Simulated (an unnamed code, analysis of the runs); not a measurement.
# A homologous series of junctions, from (CH2)3 chain with isocyanide ends, between Au (111) faces with adatoms, part 4 of 4

How fast does the conductance fall as the molecule grows?

unnamed code; DFT PBE, plane waves, PAW; relaxation of a junction, electrodes held but for their tips (the session's first sound run).

So far, transmission at the energy nearest the Fermi level, one spin: step 3 (the open system, 87 atoms, molecule alkane C3, isocyanide …) 7.9e-4; step 6 (93 atoms, molecule alkane C5, isocyanide ends, units 5) 4.7e-5.

## Step 8: Relaxation of the scattering region, 99 atoms, molecule alkane C7, isocyanide ends, units 7

This step: DFT PBE, plane waves, PAW; relaxation of a junction, electrodes held but for their tips (unnamed code).

System of this step: (CH2)7 chain with isocyanide ends, between Au (111) faces with adatoms. The cell holds 99 atoms: 74 Au, 9 C, 2 N and 14 H. Its edges and angles: a = 8.825 Å, b = 8.825 Å, c = 36.443 Å, α = 90.0°, β = 90.0°, γ = 60.0°. Electrodes: Au (111) 3x3 face with an adatom; the apex atoms were set 15.163 Å apart; the free molecule is [C-]#[N+]CCCCCCC[N+]#[C-]. Regions: lower lead, 37 atoms (37 Au); bridge, 25 atoms (9 C, 2 N and 14 H); upper lead, 37 atoms (37 Au). The structure is stacked along c, and the current runs across the ab planes.

The bridge and the electrodes' tips relax, while 72 atoms stay at the lead's spacing, so that the ends still repeat as a lead.

Contents of input.yaml:

```yaml
crystal:
  lattice:
    - [8.8246926292, 0.0, 0.0]
    - [4.4123463146, 7.6424079975, 0.0]
    - [0.0, 0.0, 36.4429829311]
  atoms:
    - { symbol: Au, position: [0.722222222, 0.722222222, 0.0] }
    - { symbol: Au, position: [0.722222222, 0.055555556, 0.0] }
    - { symbol: Au, position: [0.722222222, 0.388888889, 0.0] }
    - { symbol: Au, position: [0.055555556, 0.722222222, 0.0] }
    - { symbol: Au, position: [0.055555556, 0.055555556, 0.0] }
    - { symbol: Au, position: [0.055555556, 0.388888889, 0.0] }
    - { symbol: Au, position: [0.388888889, 0.722222222, 0.0] }
    - { symbol: Au, position: [0.388888889, 0.055555556, 0.0] }
    - { symbol: Au, position: [0.388888889, 0.388888889, 0.0] }
    - { symbol: Au, position: [0.833333333, 0.833333333, 0.065905064] }
    - { symbol: Au, position: [0.833333333, 0.166666667, 0.065905064] }
    - { symbol: Au, position: [0.833333333, 0.5, 0.065905064] }
    - { symbol: Au, position: [0.166666667, 0.833333333, 0.065905064] }
    - { symbol: Au, position: [0.166666667, 0.166666667, 0.065905064] }
    - { symbol: Au, position: [0.166666667, 0.5, 0.065905064] }
    - { symbol: Au, position: [0.5, 0.833333333, 0.065905064] }
    - { symbol: Au, position: [0.5, 0.166666667, 0.065905064] }
    - { symbol: Au, position: [0.5, 0.5, 0.065905064] }
    - { symbol: Au, position: [0.944444444, 0.944444444, 0.131810128] }
    - { symbol: Au, position: [0.944444444, 0.277777778, 0.131810128] }
    - { symbol: Au, position: [0.944444444, 0.611111111, 0.131810128] }
    - { symbol: Au, position: [0.277777778, 0.944444444, 0.131810128] }
    - { symbol: Au, position: [0.277777778, 0.277777778, 0.131810128] }
    - { symbol: Au, position: [0.277777778, 0.611111111, 0.131810128] }
    - { symbol: Au, position: [0.611111111, 0.944444444, 0.131810128] }
    - { symbol: Au, position: [0.611111111, 0.277777778, 0.131810128] }
    - { symbol: Au, position: [0.611111111, 0.611111111, 0.131810128] }
    - { symbol: Au, position: [0.055555556, 0.055555556, 0.197715192] }
    - { symbol: Au, position: [0.055555556, 0.388888889, 0.197715192] }
    - { symbol: Au, position: [0.055555556, 0.722222222, 0.197715192] }
[... 7 lines left out ...]
    - { symbol: C, position: [0.36785703, 0.500000083, 0.304776844] }
    - { symbol: "N", position: [0.29179145, 0.500000131, 0.331123439] }
    - { symbol: C, position: [0.197647569, 0.500000234, 0.363126556] }
    - { symbol: C, position: [0.294677327, 0.499998936, 0.397752716] }
    - { symbol: C, position: [0.196918449, 0.499999262, 0.432378424] }
    - { symbol: C, position: [0.294639815, 0.499998542, 0.467047475] }
    - { symbol: C, position: [0.196918823, 0.499998461, 0.501716522] }
    - { symbol: C, position: [0.294677443, 0.499998598, 0.536342234] }
    - { symbol: C, position: [0.197648763, 0.499997707, 0.570968391] }
    - { symbol: "N", position: [0.291792242, 0.499998411, 0.602971509] }
    - { symbol: C, position: [0.367857533, 0.499998991, 0.629318099] }
    - { symbol: H, position: [0.066708061, 0.615940604, 0.362338522] }
    - { symbol: H, position: [0.18264661, 0.38406096, 0.362338343] }
    - { symbol: H, position: [0.426513349, 0.384897743, 0.397665057] }
    - { symbol: H, position: [0.31141421, 0.615098892, 0.397665196] }
    - { symbol: H, position: [0.065381666, 0.61547817, 0.432369665] }
    - { symbol: H, position: [0.180859197, 0.38452118, 0.432369597] }
    - { symbol: H, position: [0.310708134, 0.615473481, 0.46704753] }
    - { symbol: H, position: [0.426182751, 0.38452312, 0.467047422] }
    - { symbol: H, position: [0.065381709, 0.615476876, 0.501725316] }
    - { symbol: H, position: [0.180860398, 0.384519883, 0.501725308] }
    - { symbol: H, position: [0.426514144, 0.384898434, 0.536429775] }
    - { symbol: H, position: [0.31141263, 0.615099575, 0.536429878] }
    - { symbol: H, position: [0.182649766, 0.38405726, 0.571756501] }
    - { symbol: H, position: [0.066708471, 0.615936917, 0.571756531] }
[... 29 lines left out ...]
    - { symbol: Au, position: [0.611111111, 0.944444444, 0.934094936] }
    - { symbol: Au, position: [0.611111111, 0.277777778, 0.934094936] }
    - { symbol: Au, position: [0.944444444, 0.611111111, 0.934094936] }
    - { symbol: Au, position: [0.944444444, 0.944444444, 0.934094936] }
    - { symbol: Au, position: [0.944444444, 0.277777778, 0.934094936] }
    - { symbol: Au, position: [0.277777778, 0.611111111, 0.934094936] }
    - { symbol: Au, position: [0.277777778, 0.944444444, 0.934094936] }
    - { symbol: Au, position: [0.277777778, 0.277777778, 0.934094936] }
kpoints:
  mp_grid: { grid: [2, 2, 1] }
scf:
  occupations: { method: fermi_dirac, width: 0.1 }
hamiltonian:
  xc: pbe
relax:
  constraints:
    - { sites: [0, 1, 2, 3, 4, 5, 6, 7, 8, 9, 10, 11, 12, 13, 14, 15, 16, 17, 18, 19, 20, 21, 22, 23, 24, 25, 26, 27, 28, 29, 30, 31, 32, 33, 34, 35, 63, 64, 65, 66, 67, 68, 69, 70, 71, 72, 73, 74, 75, 76, 77, 78, 79, 80, 81, 82, 83, 84, 85, 86, 87, 88, 89, 90, 91, 92, 93, 94, 95, 96, 97, 98] }
  f_tol: 0.05
  max_steps: 35
```

The run is started by

```sh
> dft run input.yaml --threads 16 --pin off --max-ram 61440MiB --backend cuda --events-out ev --progress --plain --runs-dir out --max-vram 78GiB
```

Numbers of over 12 decimals in the logs are rounded to 6 here.

Log:

```text
[...]
SCF 1 converged in 7 iterations: F = -976291.061481 eV  dr2 = 5.62e-5
[...]
SCF 2 converged in 6 iterations: F = -976291.232737 eV  dr2 = 2.25e-5
[...]
SCF 3 converged in 6 iterations: F = -976291.335404 eV  dr2 = 1.18e-5
[...]
SCF 4 converged in 7 iterations: F = -976291.335072 eV  dr2 = 5.97e-7
[...]
SCF 5 converged in 8 iterations: F = -976291.359789 eV  dr2 = 3.33e-8
[...]
- { symbol: Au, position: [0.277778, 0.944444, 0.736380] }
    - { symbol: Au, position: [0.611111, 0.277778, 0.736380] }
    - { symbol: Au, position: [0.611111, 0.611111111, 0.736380] }
    - { symbol: Au, position: [0.6111111115, 0.944444, 0.736380] }
    - { symbol: Au, position: [0.944444, 0.277778, 0.736380] }
[...]
- { symbol: Au, position: [0.944444, 0.277778, 0.934095] }
    - { symbol: Au, position: [0.277778, 0.611111111, 0.934095] }
    - { symbol: Au, position: [0.277778, 0.944444, 0.934095] }
    - { symbol: Au, position: [0.277778, 0.277778, 0.934095] }
[key lines of the parts left out:]
SCF converged after 4 iterations
```

The job ended after 15 s (1 × NVIDIA GB200 with 16 threads of Arm Neoverse V2, shared host; peak memory 2 GiB).

Step by step:

```csv
step,energy less that of the first step (eV),largest force component (eV/Å)
1,0.0000,0.9429
2,-0.1713,0.6111
3,-0.2739,0.1933
4,-0.2736,0.5872
5,-0.2983,0.4015
6,-0.3009,0.2890
7,-0.3044,0.0312
8,-0.3044,0.0310
```

Relaxation step 4 was tried and not accepted.

The atoms that moved most (Å):

| atom | dx | dy | dz | length |
| --- | --- | --- | --- | --- |
| C48 | 0.433 | -0.012 | -0.070 | 0.438 |
| C38 | 0.433 | 0.012 | 0.070 | 0.438 |
| N47 | 0.346 | -0.017 | -0.007 | 0.347 |
| N39 | 0.346 | 0.018 | 0.007 | 0.347 |
| H49 | 0.289 | 0.020 | -0.101 | 0.307 |
| H61 | 0.289 | -0.020 | 0.101 | 0.307 |
| H62 | 0.283 | -0.019 | 0.109 | 0.303 |
| H50 | 0.283 | 0.019 | -0.109 | 0.303 |

The largest force component on a free atom ends at 0.031 eV/Å, under the limit of 0.05. The apex atoms end 15.25 Å apart, and their nearest bridge atoms lie at 1.96 Å (Au–C) and 1.96 Å (Au–C).

## Step 9: Transmission, 99 atoms, molecule alkane C7, isocyanide ends, units 7

This step: DFT PBE, plane waves, PAW; transmission of a junction between electrodes (unnamed code).

The transmission is computed for this geometry in the same way.

Contents of input.yaml:

```yaml
crystal:
  lattice:
    - [8.8246926292, 0.0, 0.0]
    - [4.4123463146, 7.6424079975, 0.0]
    - [0.0, 0.0, 36.4429829311]
  atoms:
    - { symbol: Au, position: [0.722222222, 0.722222222, 1.5e-09] }
    - { symbol: Au, position: [0.722222222, 0.055555556, 1.5e-09] }
    - { symbol: Au, position: [0.722222222, 0.388888889, 1.5e-09] }
    - { symbol: Au, position: [0.055555556, 0.722222222, 1.5e-09] }
    - { symbol: Au, position: [0.0555555555, 0.055555556, 1.5e-09] }
    - { symbol: Au, position: [0.0555555555, 0.388888889, 1.5e-09] }
    - { symbol: Au, position: [0.388888889, 0.722222222, 1.5e-09] }
    - { symbol: Au, position: [0.3888888885, 0.055555556, 1.5e-09] }
    - { symbol: Au, position: [0.388888889, 0.388888889, 1.5e-09] }
    - { symbol: Au, position: [0.8333333335, 0.833333333, 0.0659050655] }
    - { symbol: Au, position: [0.833333333, 0.166666667, 0.0659050655] }
    - { symbol: Au, position: [0.833333333, 0.5, 0.0659050655] }
    - { symbol: Au, position: [0.166666667, 0.833333333, 0.0659050655] }
    - { symbol: Au, position: [0.1666666665, 0.166666667, 0.0659050655] }
    - { symbol: Au, position: [0.166666667, 0.5, 0.0659050655] }
    - { symbol: Au, position: [0.5, 0.833333333, 0.0659050655] }
    - { symbol: Au, position: [0.5, 0.166666667, 0.0659050655] }
    - { symbol: Au, position: [0.5, 0.5, 0.0659050655] }
    - { symbol: Au, position: [0.9444444445, 0.944444444, 0.1318101295] }
    - { symbol: Au, position: [0.944444444, 0.277777778, 0.1318101295] }
    - { symbol: Au, position: [0.9444444445, 0.611111111, 0.1318101295] }
    - { symbol: Au, position: [0.277777778, 0.944444444, 0.1318101295] }
    - { symbol: Au, position: [0.277777778, 0.277777778, 0.1318101295] }
    - { symbol: Au, position: [0.277777778, 0.611111111, 0.1318101295] }
    - { symbol: Au, position: [0.6111111115, 0.944444444, 0.1318101295] }
    - { symbol: Au, position: [0.611111111, 0.277777778, 0.1318101295] }
    - { symbol: Au, position: [0.611111111, 0.611111111, 0.1318101295] }
    - { symbol: Au, position: [0.0555555555, 0.055555556, 0.1977151935] }
    - { symbol: Au, position: [0.0555555555, 0.388888889, 0.1977151935] }
    - { symbol: Au, position: [0.055555556, 0.722222222, 0.1977151935] }
[... 7 lines left out ...]
    - { symbol: C, position: [0.4160975391, 0.5015760437, 0.3066902594] }
    - { symbol: "N", position: [0.329874735, 0.5022905775, 0.3313281279] }
    - { symbol: C, position: [0.2294496186, 0.502219095, 0.3616639747] }
    - { symbol: C, position: [0.3175295369, 0.5010644208, 0.397927343] }
    - { symbol: C, position: [0.2152200709, 0.5006741293, 0.4316839164] }
    - { symbol: C, position: [0.3086493855, 0.5, 0.4670474695] }
    - { symbol: C, position: [0.2158942002, 0.4993258707, 0.5024110227] }
    - { symbol: C, position: [0.3185939577, 0.4989355792, 0.536167596] }
    - { symbol: C, position: [0.2316687136, 0.497780905, 0.5724309643] }
    - { symbol: "N", position: [0.3321653126, 0.4977094225, 0.6027668112] }
    - { symbol: C, position: [0.4176735829, 0.4984239563, 0.6274046796] }
    - { symbol: H, position: [0.0981795366, 0.6185550348, 0.3595656421] }
    - { symbol: H, position: [0.2133917957, 0.3866102865, 0.3593591216] }
    - { symbol: H, position: [0.4496224646, 0.3853698888, 0.3983369584] }
    - { symbol: H, position: [0.3348260499, 0.6162024848, 0.3985625759] }
    - { symbol: H, position: [0.082627617, 0.6162587424, 0.4312111608] }
    - { symbol: H, position: [0.1978593437, 0.3853141843, 0.4310510049] }
    - { symbol: H, position: [0.3265270436, 0.6151047093, 0.4671407077] }
    - { symbol: H, position: [0.4416317529, 0.3848952907, 0.4669542314] }
    - { symbol: H, position: [0.0831735281, 0.6146858157, 0.5030439341] }
    - { symbol: H, position: [0.1988863594, 0.3837412576, 0.5028837782] }
    - { symbol: H, position: [0.4510285347, 0.3837975152, 0.5355323631] }
    - { symbol: H, position: [0.3349923534, 0.6146301112, 0.5357579807] }
    - { symbol: H, position: [0.2167345714, 0.3814449652, 0.574529297] }
    - { symbol: H, position: [0.1000020822, 0.6133897135, 0.5747358174] }
[... 29 lines left out ...]
    - { symbol: Au, position: [0.6111111115, 0.944444444, 0.9340949375] }
    - { symbol: Au, position: [0.611111111, 0.277777778, 0.9340949375] }
    - { symbol: Au, position: [0.9444444445, 0.611111111, 0.9340949375] }
    - { symbol: Au, position: [0.9444444445, 0.944444444, 0.9340949375] }
    - { symbol: Au, position: [0.944444444, 0.277777778, 0.9340949375] }
    - { symbol: Au, position: [0.277777778, 0.611111111, 0.9340949375] }
    - { symbol: Au, position: [0.277777778, 0.944444444, 0.9340949375] }
    - { symbol: Au, position: [0.277777778, 0.277777778, 0.9340949375] }
kpoints:
  mp_grid: { grid: [4, 4, 1] }
scf:
  occupations: { method: fermi_dirac, width: 0.1 }
hamiltonian:
  xc: pbe
output:
  transmission: { leads: [[90, 0]], e_range: [-0.7, 0.7], de: 0.035, kmesh: [4, 4] }
  dos: { projected: true, e_range: [-5, 4] }
  write_potential: true
  write_density: true
  volumetric_format: npy
```

Log:

```text
[...]
Crystal: 99 atoms, lattice volume = 2457.784 Å³
Basis set: ecut = 420 eV, 48043 PW (Γ)
Bands: 880, of which v1, the nominal top of the filled ones, is band 733 counted from 1 (732 counted from 0)
Symmetry: 2 space group operations
[...]
k-points: 7 of 16 (time reversal used)
[...]
transmission: 486 of 540 steps passed
[...]
SCF converged after 9 iterations
[...]
--- Transmission ---
  basis      : 595 plane waves across, 54 finite elements along
  points     : 10, standing for a mesh of 4 x 4
  on the GPU : 10 of these points
[...]
filled         : 0.7 meV under the level at which it is neutral
    channels       : 7.687500e0 a spin
[...]
junction   : crystal 0 to crystal 0, -0.50 to 33.54 Å
    transmission   : 4.709013e-6 a spin
[...]
resistance     : 1.8339e3 Ω µm² beyond half of each lead's own
```

Run time: 4.4 min. Hardware: 1 × NVIDIA GB200 with 16 threads; peak memory 17 GiB; 31 min of CPU time.

The conductance is 4.7e-6 G₀. The conductance is 0.10 times that of the last run that gave one. The lead's Hamiltonian steps by 22.5 meV, which the program lets pass, though it counts in the error estimate. The largest term of the program's error estimate is over 1000 %, from band edges of the leads and from resonances.

## Step 10: The series together

Times are for 1 × NVIDIA GB200 with 16 threads of Arm Neoverse V2, shared host. Results by setting:

```csv
no.,molecule,units,"transmission at the energy nearest the Fermi level, one spin",step of the lead's Hamiltonian (meV),conductance of the junction (S/m²),added resistance times area (Ω um²),time,memory (GiB)
1,"alkane C3, isocyanide ends",3,7.85e-4,21.9,9.11e10,10.98,5.5 min,17
2,"alkane C5, isocyanide ends",5,4.66e-5,21.8,5.40e9,185.2,4 min,17
3,"alkane C7, isocyanide ends",7,4.71e-6,22.5,5.45e8,1834,4.4 min,17
```

The runs together. Transmission against energy, zero at the Fermi level:

```csv
energy (eV),"alkane C3, isocyanide ends, 3","alkane C5, isocyanide ends, 5","alkane C7, isocyanide ends, 7"
-0.700,1.7e-4,1.2e-5,1.3e-6
-0.665,1.8e-4,1.2e-5,1.4e-6
-0.630,1.9e-4,1.3e-5,1.4e-6
-0.595,2.0e-4,1.3e-5,1.5e-6
-0.560,2.1e-4,1.4e-5,1.6e-6
-0.525,2.2e-4,1.5e-5,1.6e-6
-0.490,2.4e-4,1.5e-5,1.7e-6
-0.420,3.1e-4,1.8e-5,1.9e-6
-0.385,3.4e-4,1.9e-5,2.0e-6
-0.350,3.5e-4,2.0e-5,2.1e-6
-0.315,3.6e-4,2.2e-5,2.3e-6
-0.280,3.9e-4,2.4e-5,2.5e-6
-0.245,4.2e-4,2.6e-5,2.7e-6
-0.210,4.6e-4,2.8e-5,2.9e-6
-0.175,5.0e-4,3.0e-5,3.1e-6
-0.140,5.5e-4,3.3e-5,3.4e-6
-0.105,6.0e-4,3.6e-5,3.7e-6
-0.070,6.5e-4,3.9e-5,4.0e-6
-0.035,7.2e-4,4.3e-5,4.3e-6
0.000,7.9e-4,4.7e-5,4.7e-6
0.035,8.6e-4,5.1e-5,5.1e-6
0.070,9.6e-4,5.6e-5,5.6e-6
0.105,0.00105,6.1e-5,6.1e-6
0.140,0.00116,6.7e-5,6.7e-6
0.175,0.00130,7.5e-5,7.4e-6
0.210,0.00147,8.3e-5,8.3e-6
0.245,0.00223,1.0e-4,9.8e-6
0.280,0.00251,1.1e-4,1.0e-5
0.315,0.00207,1.1e-4,1.0e-5
0.350,0.00202,1.1e-4,1.1e-5
0.385,0.00216,1.2e-4,1.2e-5
0.420,0.00236,1.4e-4,1.3e-5
0.490,0.00292,1.7e-4,1.6e-5
0.525,0.00328,1.9e-4,1.8e-5
0.560,0.00367,2.1e-4,2.1e-5
0.595,0.00413,2.4e-4,2.3e-5
0.630,0.00468,2.7e-4,2.6e-5
0.665,0.00528,3.1e-4,3.0e-5
0.700,0.00602,3.5e-4,3.4e-5
```

## Step 11: Landauer integrals, 99 atoms

This step: Landauer integrals over the computed T(E), interpolated linearly between its energies (analysis of the runs above).

The thermopower is -18.2 μV/K. The Lorenz ratio is 1.01, where the Wiedemann-Franz law gives 1. These values rest on a semilocal level alignment and on the mesh across the current. Moving the level by up to 0.1 eV either way gives -19 to -17 μV/K.

## Step 12: Fit

This step: exponential fit of the conductance against length (analysis of the runs above).

A straight line through the logarithm tests for exponential decay.

Table of conductance at 300 K, interpolated from T(E) by repeat units:

```csv
repeat units (unit),"conductance at 300 K, interpolated from T(E) (G₀)"
3.00,7.9e-4
5.00,4.7e-5
7.00,4.8e-6
```

Least-squares line through the logarithm of the conductance at 300 K, interpolated from T(E) (ln values against repeat units). The fit:

| slope | intercept | r.m.s. residual | points |
| --- | --- | --- | --- |
| -1.28 | -3.388 | 0.1257 | 3 |

By hand, from the ends of the series: β = ln(7.9e-4 / 4.8e-6) / (7 − 3) = 1.28 a unit.

## Step 13: Fit against distance

The same fit against the distance of the apex atoms as built gives a decay per Å, which compares across series.

The conductance at 300 K, interpolated from T(E) by distance of the apex atoms as built:

```
distance of the apex atoms as built (Å)  conductance at 300 K, interpolated from T(E) (G₀)
                                  10.12                                             7.9e-4
                                  12.63                                             4.7e-5
                                  15.16                                             4.8e-6
```

Least-squares line through the logarithm of the conductance at 300 K, interpolated from T(E) (ln values against distance of the apex atoms as built). The fit:

```csv
slope,intercept,r.m.s. residual,points
-1.016,3.05,0.13,3
```

The line has a slope of -1.02 per Å in ln G, and the 3 points scatter about it by 0.13.

## Step 14: Thermopower against length

This step: linear fit of the thermopower against length (analysis of the runs above).

In tunnelling off resonance the thermopower changes about linearly with length; a straight line tests that.

Thermopower at 300 K against repeat units:

```
repeat units (unit)  thermopower at 300 K (μV/K)
               3.00                        -20.1
               5.00                        -18.9
               7.00                        -18.2
```

Least-squares line through the thermopower at 300 K (values against repeat units). The fit:

| slope | intercept | r.m.s. residual | points |
| --- | --- | --- | --- |
| 0.4947 | -21.54 | 0.1156 | 3 |

The line has a slope of 0.495 μV/K a repeat unit, and the 3 points scatter about it by 0.12 μV/K.

## Step 15: Results

| Quantity | Value |
| --- | --- |
| conductance, (CH2)3 chain with isocyanide ends | 7.9e-4 G₀ (one error term of 51 %, so a rough value at best) |
| thermopower, (CH2)3 chain with isocyanide ends | -20.1 μV/K (rough, as the conductance is) |
| conductance, (CH2)5 chain with isocyanide ends | 4.7e-5 G₀ (one error term of 6402 %, so a rough value at best) |
| thermopower, (CH2)5 chain with isocyanide ends | -18.9 μV/K (rough, as the conductance is) |
| conductance, (CH2)7 chain with isocyanide ends | 4.7e-6 G₀ (one error term of 5173 %, so a rough value at best) |
| thermopower, (CH2)7 chain with isocyanide ends | -18.2 μV/K (rough, as the conductance is) |
| decay constant a repeat unit | 1.28 |
| decay constant a length | 1.016 per Å |

In words: The fitted decay constant is 1.3 a repeat unit, or 1.0 per Å. The points depart from the fitted line by 0.13 in ln G (r.m.s.), so one exponential does not describe all these lengths. Semilocal functionals put a molecule's frontier levels too near the Fermi level, so conductances off resonance usually come out too high. The mesh of 4 × 4 points across the current is coarse: where the lead's channel count steps, T(E) can show bumps that belong to the mesh. Transport is coherent and elastic here: the atoms are frozen, so scattering by vibrations plays no part. Spin-orbit coupling is left out, which matters for the bands of heavy atoms. One term of the program's error estimate for a conductance, of a junction or of the perfect wire, exceeds 1000 % in this session.

[Logs are printed without paths, hosts, clocks, repeated set-up lines and the standing remarks that a program may print on its own settings, such as how far it seeks lower states.]

[Hosts, paths, dates, database ids (printed as entryN), source tags and the programs' standing remarks are cut or masked in the printed files.]
